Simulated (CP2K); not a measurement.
Consider oxamide at its PBE geometry (Å).

```xyz
10

N     1.7666   -0.0958   -0.2666
C     0.5696   -0.4724    0.2389
O     0.3617   -1.4360    0.9871
C    -0.5696    0.4724   -0.2389
N    -1.7666    0.0958    0.2666
O    -0.3617    1.4360   -0.9871
H     1.7901    0.7183   -0.8750
H     2.6034   -0.6215   -0.0460
H    -1.7901   -0.7183    0.8750
H    -2.6034    0.6215    0.0460
```

Method: CP2K XAS_TDP, all-electron GAPW, PBEh(45%), aug-cc-pVDZ, TDA, GW2X-corrected core level, no relativity.

Question: Predict the bright core excitations at the N K edge.

Leading lines: N1 402.38 eV. The leading line of an atom is its first one with 35 % of the strongest within 2.5 eV of its lowest line over the strength cut. Core ionisation energies at this level: N1 407.02 eV.

The first six lines of each atom with a strength over 0.0015:

| atom | energy (eV) | states | strength, one atom | above the computed threshold |
| --- | --- | --- | --- | --- |
| N1 (bonded to C and 2 H), 2 alike | 402.38 | 1 | 0.0181 |  |
|  | 404.31 | 1 | 0.0084 |  |
|  | 405.28 | 1 | 0.0229 |  |
|  | 406.66 | 1 | 0.0083 |  |
|  | 406.79 | 1 | 0.0031 |  |
|  | 407.09 | 1 | 0.0024 | yes |

Lines are vertical, at one geometry, with no vibrational structure. GW2X ionisation energies and lines can be off by 1 to 2 eV either way, and a good line position may hide errors that cancel. These values hold no scalar relativity, about 0.2 eV for N 1s. Rydberg lines, and the discretised continuum above threshold, depend on the basis and the box.

The run (CP2K, core-level spectrum, PBEh(45%), all-electron, C2H4N2O2, 10 atoms, basis aug-cc-pVDZ) took 19 s on 2 threads of Arm Neoverse V2, shared host.

[Banner, clock and machine lines of the logs are left out without a mark of their own.]

[Logs are printed without paths, hosts, clocks, repeated set-up lines and the standing remarks that a program may print on its own settings, such as how far it seeks lower states.]

[Hosts, paths, dates, database ids (printed as entryN), source tags and the programs' standing remarks are cut or masked in the printed files.]
